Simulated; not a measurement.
## Interface layers in Ti/LiH/Ti

The clean Ti/LiH/Ti junction against two with a changed interface. Both electrodes are Ti hcp(0001); the barrier is LiH rock salt(111) (Li and Li faces). In the first transport cell, after relaxation, the nearest pair of electrode and barrier is Ti–Li at 3.14 Å, at a slant, at the lower face and Ti–Li at 3.15 Å, at a slant, at the upper one. Added layers are forced onto the same net, whatever their own spacing. All share a net of side 2.883 Å, which strains the lower electrode by -1.6 % and the barrier by +1.7 %, against typed lattice constants near PBE's. The first steps treat the bulk electrodes alone.

Main program and level: unnamed code; PBE DFT, plane waves, PAW files, in the first sound run; inputs show where later runs differ.

## Step 1: The structure

The structure is hexagonal, space group P6_3/mmc (No. 194). Conventional cell: a = 2.883 Å, b = 2.883 Å, c = 4.702 Å, α = 90.00°, β = 90.00°, γ = 120.00°. Nearest to Ti lie 12 Ti at 2.88 Å.

## Step 2: The strained electrode

The electrode is held to the junction's net and relaxed along the normal; its spacing is used for the ideal lead layers.

input.yaml

```yaml
crystal:
  lattice:
    - [2.883, 0.0, 0.0]
    - [-1.4415, 2.4967512391, 0.0]
    - [0.0, 0.0, 4.7022133106]
  atoms:
    - { symbol: Ti, position: [0.0, 0.0, 0.0] }
    - { symbol: Ti, position: [0.3333333333, 0.6666666667, 0.5] }
kpoints:
  mp_grid: { grid: [18, 18, 7] }
scf:
  occupations: { method: fermi_dirac, width: 0.1 }
  max_iter: 150
hamiltonian:
  xc: pbe
relax:
  f_tol: 0.01
  max_steps: 40
  cell: { fix: [a, b, angles] }
```

Command:

```
$ dft run input.yaml --threads 4 --pin off --max-ram 10240MiB --backend cpu --events-out ev --progress --plain --runs-dir out
```

Numbers of over 12 decimals in the logs are rounded to 6 here.

The log of the run:

```text
Engine: dft, aarch64-unknown-linux-gnu
Pseudopotentials: kind: paw
Pseudopotential: Ti, paw, valence charge 12, recommended cutoff 420 eV (normal), Ti.paw
Functional definition: PBE
  parameter kappa = 0.804
  parameter beta = 0.066725
  exchange = pbe_x(kappa = kappa, mu = beta*pi^2/3)
  correlation = pbe_c(beta = beta)
Crystal: 2 atoms, lattice volume = 33.847 Å³
Basis set: ecut = 420 eV, 663 PW (Γ), exchange–correlation on 40×40×64 points (8 copies of the dense FFT grid, shifted against one another)
Bands: 16, of which v1, the nominal top of the filled ones, is band 12 counted from 1 (11 counted from 0)
Symmetry: 24 space group operations
Space group: P63/mmc (ITA 194), of the structure as read, at distance tolerance 3.2e-5 Å
k-points: 148 of 2268
Non-local potential: Ti, projectors of the file, l = 0: 3, l = 1: 2, l = 2: 3, l = 3: 1
PAW form: soft (Blöchl's): semilocal exchange-correlation on the pseudo side does not see the compensation charge
PAW one-centre angular grid: Ti, 590 points (default); XC on 64 Gauss nodes
Initial density: superposition of atomic densities (neutral atoms: chi_scale 0, normalization atom), corrected by the library's trained network
Initial wavefunctions: pseudopotential atomic-orbital guess
Functional: x = pbe(κ = 0.804, μ = 0.219515), c = pbe(β = 0.066725)
SCF iter   1: F=—  HF=-4999.352680 eV  |F-HF|=—  |Δ(HF+E_count)|=         —  Δρ=3.82e-3  dr2=1.81e-3  ethr=1.77e-3  ⟨swp⟩=3.6  Hψ=9501  notcnv=0
preconditioner: auto → none  [metal: Δε(μ)=0.016 eV  Ē_g=2.897 eV  σ=0.100 eV  W_gap=0.04  n_scr=8 (ndim 8)  ℏωp=18.1 eV  f_vac=0.000  D(μ)=2.18/eV (n_scr^D=22)  sad-step TF]
SCF iter   2: F=—  HF=-4999.352448 eV  |F-HF|=—  |Δ(HF+E_count)|=   2.33e-4  Δρ=2.05e-3  dr2=5.55e-4  ethr=7.53e-6  ⟨swp⟩=1.0  Hψ=3573  notcnv=0
SCF iter   3: F=—  HF=-4999.352737 eV  |F-HF|=—  |Δ(HF+E_count)|=   2.90e-4  Δρ=2.39e-4  dr2=8.33e-6  ethr=2.31e-6  ⟨swp⟩=2.2  Hψ=3129  notcnv=0
SCF iter   4: F=—  HF=-4999.352785 eV  |F-HF|=—  |Δ(HF+E_count)|=   4.81e-5  Δρ=6.00e-5  dr2=1.07e-6  ethr=3.47e-8  ⟨swp⟩=2.5  Hψ=4314  notcnv=0
iter 5 did not close the SCF: its close was put off for the readings that it lacked (scf_convergence_deferred on its scf_iter line)
SCF iter   5: F=-4999.352785 eV  HF=-4999.352785 eV  |F-HF|=5.92e-10  |Δ(HF+E_count)|=   3.42e-7  Δρ=8.56e-6  dr2=1.43e-8  ethr=4.44e-9  ⟨swp⟩=2.1  Hψ=3845  notcnv=0
SCF iter   6: F=-4999.352785 eV  HF=-4999.352785 eV  |F-HF|=7.91e-11  |Δ(HF+E_count)|=   3.99e-9  Δρ=7.05e-7  dr2=4.78e-11  ethr=5.97e-11  ⟨swp⟩=1.3  Hψ=7722  notcnv=0
SCF 1 converged in 6 iterations: F = -4999.352785 eV  dr2 = 4.78e-11
  greatest PAW one-centre occupation: 0.999 electrons in one spin orbital (limit 2), on the Ti atom at site 1 (counted from 0), in its partial waves of l = 0
relax step   1: F+E_penalty+E_count = -4999.35278507 eV  Δ(F+E_penalty+E_count) = +0.000e0 eV  max|allowed force component| = 2.220e-16 eV/Å  Δτ_max = 0.0000 Å  P = +3.324 GPa  Ω = 33.847 Å³  fix = [a, b, alpha, beta, gamma]  reactions: a +4.425, b +4.425 GPa  (6 SCF iters, dr2 threshold 1.00e-7 eV, accepted)
Crystal: 2 atoms, lattice volume = 34.124 Å³
Initial density: handed on by an earlier stage of this run
Initial wavefunctions: those handed on with the density
iter 1 solved again at ethr=2.73e-7 eV; its pass at ethr=3.10e-3 eV (dr2=6.55e-5 eV) is discarded
SCF iter   1: F=—  HF=-4999.353288 eV  |F-HF|=—  |Δ(HF+E_count)|=         —  Δρ=4.98e-4  dr2=7.40e-5  ethr=2.73e-7  ⟨swp⟩=2.0  Hψ=16235  notcnv=0
preconditioner: auto → none  [metal: Δε(μ)=0.011 eV  Ē_g=2.873 eV  σ=0.100 eV  W_gap=0.03  n_scr=8 (ndim 8)  ℏωp=18.0 eV  f_vac=0.000  D(μ)=2.23/eV (n_scr^D=22)]
SCF iter   2: F=—  HF=-4999.353339 eV  |F-HF|=—  |Δ(HF+E_count)|=   5.07e-5  Δρ=1.95e-4  dr2=5.53e-6  ethr=2.73e-7  ⟨swp⟩=2.3  Hψ=3375  notcnv=0
SCF iter   3: F=—  HF=-4999.353340 eV  |F-HF|=—  |Δ(HF+E_count)|=   1.56e-6  Δρ=5.52e-5  dr2=3.83e-7  ethr=2.30e-8  ⟨swp⟩=2.0  Hψ=3037  notcnv=0
iter 4 did not close the SCF: its close was put off for the readings that it lacked (scf_convergence_deferred on its scf_iter line)
SCF iter   4: F=-4999.353341 eV  HF=-4999.353341 eV  |F-HF|=4.69e-9  |Δ(HF+E_count)|=   3.07e-7  Δρ=7.19e-6  dr2=8.34e-9  ethr=1.59e-9  ⟨swp⟩=2.0  Hψ=2921  notcnv=0
iter 5 did not close the SCF: its close was put off for the readings that it lacked (scf_convergence_deferred on its scf_iter line)
SCF iter   5: F=-4999.353341 eV  HF=-4999.353341 eV  |F-HF|=5.28e-11  |Δ(HF+E_count)|=   6.24e-9  Δρ=8.99e-7  dr2=1.95e-10  ethr=3.47e-11  ⟨swp⟩=2.3  Hψ=3488  notcnv=0
SCF iter   6: F=-4999.353341 eV  HF=-4999.353341 eV  |F-HF|=9.09e-13  |Δ(HF+E_count)|=  1.27e-11  Δρ=9.01e-8  dr2=7.94e-13  ethr=1.00e-12  ⟨swp⟩=1.0  Hψ=6998  notcnv=0
SCF 2 converged in 6 iterations: F = -4999.353341 eV  dr2 = 7.94e-13
relax step   2: F+E_penalty+E_count = -4999.35334080 eV  Δ(F+E_penalty+E_count) = -5.557e-4 eV  max|allowed force component| = 2.220e-16 eV/Å  Δτ_max = 0.0000 Å  P = +2.342 GPa  Ω = 34.124 Å³  energy of the carried Pulay correction = -2.736e-5 eV  fix = [a, b, alpha, beta, gamma]  reactions: a +3.732, b +3.732 GPa  (6 SCF iters, dr2 threshold 2.00e-7 eV, accepted)
Crystal: 2 atoms, lattice volume = 34.047 Å³
iter 1 solved again at ethr=1.57e-8 eV; its pass at ethr=3.10e-3 eV (dr2=3.77e-6 eV) is discarded
SCF iter   1: F=—  HF=-4999.353399 eV  |F-HF|=—  |Δ(HF+E_count)|=         —  Δρ=1.41e-4  dr2=5.96e-6  ethr=1.57e-8  ⟨swp⟩=2.1  Hψ=15570  notcnv=0
preconditioner: auto → none  [metal: Δε(μ)=0.014 eV  Ē_g=2.881 eV  σ=0.100 eV  W_gap=0.04  n_scr=8 (ndim 8)  ℏωp=18.0 eV  f_vac=0.000  D(μ)=2.22/eV (n_scr^D=22)]
SCF iter   2: F=—  HF=-4999.353456 eV  |F-HF|=—  |Δ(HF+E_count)|=   5.69e-5  Δρ=5.51e-5  dr2=4.43e-7  ethr=1.57e-8  ⟨swp⟩=3.0  Hψ=4843  notcnv=0
iter 3 did not close the SCF: its close was put off for the readings that it lacked (scf_convergence_deferred on its scf_iter line)
SCF iter   3: F=-4999.353456 eV  HF=-4999.353456 eV  |F-HF|=1.89e-8  |Δ(HF+E_count)|=   1.14e-7  Δρ=1.57e-5  dr2=3.14e-8  ethr=1.84e-9  ⟨swp⟩=2.0  Hψ=2940  notcnv=0
iter 4 did not close the SCF: its close was put off for the readings that it lacked (scf_convergence_deferred on its scf_iter line)
SCF iter   4: F=-4999.353456 eV  HF=-4999.353456 eV  |F-HF|=3.61e-10  |Δ(HF+E_count)|=   2.39e-8  Δρ=1.99e-6  dr2=6.37e-10  ethr=1.31e-10  ⟨swp⟩=2.0  Hψ=2922  notcnv=0
iter 5 did not close the SCF: its close was put off for the readings that it lacked (scf_convergence_deferred on its scf_iter line)
SCF iter   5: F=-4999.353456 eV  HF=-4999.353456 eV  |F-HF|=4.55e-12  |Δ(HF+E_count)|=  4.65e-10  Δρ=2.84e-7  dr2=1.87e-11  ethr=2.65e-12  ⟨swp⟩=2.3  Hψ=3419  notcnv=0
SCF iter   6: F=-4999.353456 eV  HF=-4999.353456 eV  |F-HF|=0.00e0  |Δ(HF+E_count)|=  9.09e-13  Δρ=2.24e-8  dr2=5.69e-14  ethr=1.00e-12  ⟨swp⟩=1.0  Hψ=5328  notcnv=0
SCF 3 converged in 6 iterations: F = -4999.353456 eV  dr2 = 5.69e-14
relax step   3: F+E_penalty+E_count = -4999.35345608 eV  Δ(F+E_penalty+E_count) = -1.153e-4 eV  max|allowed force component| = 1.480e-16 eV/Å  Δτ_max = 0.0000 Å  P = +2.613 GPa  Ω = 34.047 Å³  energy of the carried Pulay correction = -1.972e-5 eV  fix = [a, b, alpha, beta, gamma]  reactions: a +3.923, b +3.923 GPa  (6 SCF iters, dr2 threshold 2.00e-7 eV, accepted)
Initial wavefunctions: pseudopotential atomic-orbital guess (no wavefunctions were taken with the density)
iter 1 solved again at ethr=6.16e-10 eV; its pass at ethr=3.10e-3 eV (dr2=1.48e-7 eV) is discarded
SCF iter   1: F=—  HF=-4999.353416 eV  |F-HF|=—  |Δ(HF+E_count)|=         —  Δρ=6.69e-6  dr2=2.39e-9  ethr=6.16e-10  ⟨swp⟩=3.0  Hψ=16585  notcnv=0
preconditioner: auto → none  [metal: Δε(μ)=0.014 eV  Ē_g=2.880 eV  σ=0.100 eV  W_gap=0.04  n_scr=8 (ndim 8)  ℏωp=18.0 eV  f_vac=0.000  D(μ)=2.22/eV (n_scr^D=22)]
SCF iter   2: F=—  HF=-4999.353474 eV  |F-HF|=—  |Δ(HF+E_count)|=   5.80e-5  Δρ=3.24e-6  dr2=5.38e-10  ethr=9.95e-12  ⟨swp⟩=2.0  Hψ=4369  notcnv=0
SCF iter   3: F=—  HF=-4999.353474 eV  |F-HF|=—  |Δ(HF+E_count)|=  7.35e-10  Δρ=1.26e-6  dr2=7.01e-11  ethr=2.24e-12  ⟨swp⟩=2.5  Hψ=4007  notcnv=0
iter 4 did not close the SCF: its close was put off for the readings that it lacked (scf_convergence_deferred on its scf_iter line)
SCF iter   4: F=-4999.353474 eV  HF=-4999.353474 eV  |F-HF|=1.82e-12  |Δ(HF+E_count)|=  1.61e-10  Δρ=1.30e-7  dr2=2.54e-12  ethr=1.00e-12  ⟨swp⟩=2.0  Hψ=3292  notcnv=0
iter 5 did not close the SCF: its close was put off for the readings that it lacked (scf_convergence_deferred on its scf_iter line)
SCF iter   5: F=-4999.353474 eV  HF=-4999.353474 eV  |F-HF|=0.00e0  |Δ(HF+E_count)|=  2.73e-12  Δρ=3.42e-8  dr2=2.16e-13  ethr=1.00e-12  ⟨swp⟩=1.0  Hψ=2368  notcnv=0
iter 6 did not close the SCF: its close was put off for the readings that it lacked (scf_convergence_deferred on its scf_iter line)
SCF iter   6: F=-4999.353474 eV  HF=-4999.353474 eV  |F-HF|=0.00e0  |Δ(HF+E_count)|=    0.00e0  Δρ=8.16e-9  dr2=1.26e-14  ethr=1.00e-12  ⟨swp⟩=1.0  Hψ=2368  notcnv=0
iter 7 did not close the SCF: its close was put off for the readings that it lacked (scf_convergence_deferred on its scf_iter line)
SCF iter   7: F=-4999.353474 eV  HF=-4999.353474 eV  |F-HF|=2.73e-12  |Δ(HF+E_count)|=  1.82e-12  Δρ=1.26e-9  dr2=2.40e-16  ethr=1.00e-12  ⟨swp⟩=1.0  Hψ=2368  notcnv=0
SCF iter   8: F=-4999.353474 eV  HF=-4999.353474 eV  |F-HF|=0.00e0  |Δ(HF+E_count)|=    0.00e0  Δρ=4.21e-10  dr2=4.03e-17  ethr=1.00e-12  ⟨swp⟩=1.6  Hψ=5451  notcnv=0
SCF 4 converged in 8 iterations: F = -4999.353474 eV  dr2 = 4.03e-17
relax step   4: F+E_penalty+E_count = -4999.35347370 eV  Δ(F+E_penalty+E_count) = -1.761e-5 eV  max|allowed force component| = 1.388e-16 eV/Å  Δτ_max = 0.0000 Å  P = +2.612 GPa  Ω = 34.047 Å³  fix = [a, b, alpha, beta, gamma]  reactions: a +3.923, b +3.923 GPa  stress off target by 8.58e-3 GPa on what of the cell is left free  SCF on the basis re-selected at this cell (its energy is not comparable with the rows above)  (8 SCF iters)
basis re-selected at this cell: Δ(F+E_penalty+E_count) = -1.761e-5 eV, ΔP = -0.001 GPa vs the last step (what re-selecting the basis moved, of the pressure what is left beyond the Pulay correction that the steps carried, after the strain that the cell walked since its last selection, with what the two solves' SCF thresholds leave and, on support functions, any second-order correction that the steps lacked; it is no m [...]
SCF converged after 8 iterations
Free energy (F): -4999.353474 eV
Harris-Foulkes:  -4999.353474 eV  (|F-HF|=0.00e0)
Internal energy: -4999.276844 eV  (E = F + TS)
E sigma→0 (E₀):  -4999.315159 eV
Entropy (-TS):   -0.076629 eV (-38.315 meV/atom)
Fermi energy:    13.667666 eV
--- Per-component energies (eV) ---
  E_band       = -306.417847
  E_kinetic    = 545.923327
  E_local      = -1603.390989  (includes V_loc(G=0)·N_el)
  E_nonlocal   = 16.233768
  E_hartree    = 660.599749
  E_xc         = -195.287997
  E_vxc        = -244.353777  (∫ρ·V_xc dr)
  E_paw        = -2095.329475  (= ΣΔE_a)
  E_vpaw       = -342.029896  (= ΣTr[D̂ρ^β])
  E_aug_tail   = 0.000222  (compensation charges beyond the density's cutoff)
  E_ewald      = -2328.025449
  E_smearing   = -0.076629  (= −TS)
  E_closure    = 0.000000  (closes the sum)
  Σ components = -4999.353474   (vs F -4999.353474, Δ=0.00e0)
--- Forces (eV/Å), atoms counted from 1 ---
  atom   1  Ti    -0.00000000    -0.00000000     0.00000000
  atom   2  Ti     0.00000000     0.00000000     0.00000000
  max |Σ_I F_I| component: 1.85e-17 eV/Å
--- Stress (GPa, compression-positive) ---
        3.922605       0.000000       0.000000
        0.000000       3.922605       0.000000
        0.000000       0.000000      -0.008575
  P = ⅓ Tr σ = 2.6122 GPa (26.122 kbar)
--- Band table (eV; the first three rows and the last of 148) ---
  k-point 0: bands = [... 8 lower, 7.4708, 10.9466, 14.1966, 14.3903, 14.5323, 14.5323, 14.9871, 14.9871]
  k-point 1: bands = [... 8 lower, 7.6374, 10.8415, 13.9606, 14.3023, 14.4816, 14.4816, 14.9123, 14.9123]
  k-point 2: bands = [... 8 lower, 8.1175, 10.4369, 13.6103, 14.0681, 14.4198, 14.4198, 14.7374, 14.7374]
  k-point 147: bands = [... 8 lower, 12.4071, 12.5003, 12.6080, 12.6080, 13.5164, 13.5164, 15.2312, 15.5638]
--- Relaxed structure (3 steps of the walk, 3 accepted, 1 SCFs on fresh bases) ---
  F+E_penalty+E_count = -4999.35347370 eV   max|allowed force component| = 1.388e-16 eV/Å   (the final SCF, on the basis selected at the relaxed cell)
  cell:  # Å, volume = 34.0468 Å³
    - [2.883000, 0, 0.0]
    - [-1.441500, 2.496751, 0.0]
    - [0.0, 0.0, 4.729941]
  atoms:
    - { symbol: Ti, position: [9.251858539620039e-18, -5.0885221963063393e-17, 0.0] }
    - { symbol: Ti, position: [0.333333, 0.666667, 0.500000] }
```

Wall time 4.8 s (4 threads of Arm Neoverse V1, shared host); peak memory 0.39 GiB; 18 s of CPU time.

Step by step:

```csv
step,energy less that of the first step (eV),largest force component (eV/Å),pressure (GPa),volume (Å³)
1,0.0000,0.0000,3.32,33.85
2,-0.0006,0.0000,2.34,34.12
3,-0.0007,0.0000,2.61,34.05
4*,-0.0007,0.0000,2.61,34.05
```

Relaxation steps marked * repeat the geometry before them on a plane-wave basis chosen anew for their cell, so energy and pressure can jump there.

The run keeps the 24 symmetry operations that it works with, so distortions that break them were not tested.

```csv
"conventional cell, symmetrised",before,after,change
a (Å),2.883,2.883,-0.0 %
b (Å),2.883,2.883,-0.0 %
c (Å),4.702,4.730,+0.6 %
volume (Å³/atom),16.92,17.02,+0.6 %
```

Final coordinates:

```xyz
2
Lattice="2.8830 0.0000 0.0000 -1.4415 2.4968 0.0000 0.0000 0.0000 4.7299" Properties=species:S:1:pos:R:3 pbc="T T T"
Ti    0.0000    0.0000    0.0000
Ti    0.0000    1.6645    2.3650
```

This step gave:

```yaml
free_energy: -4999.3535 eV
fermi_energy: 13.67 eV
pressure: 2.612 GPa
```

The cell grew by 0.6 % in volume.

(Continued in part 2 of 6.)

[Logs are printed without paths, hosts, clocks, repeated set-up lines and the standing remarks that a program may print on its own settings, such as how far it seeks lower states.]

[Hosts, paths, dates, database ids (printed as entryN), source tags and the programs' standing remarks are cut or masked in the printed files.]
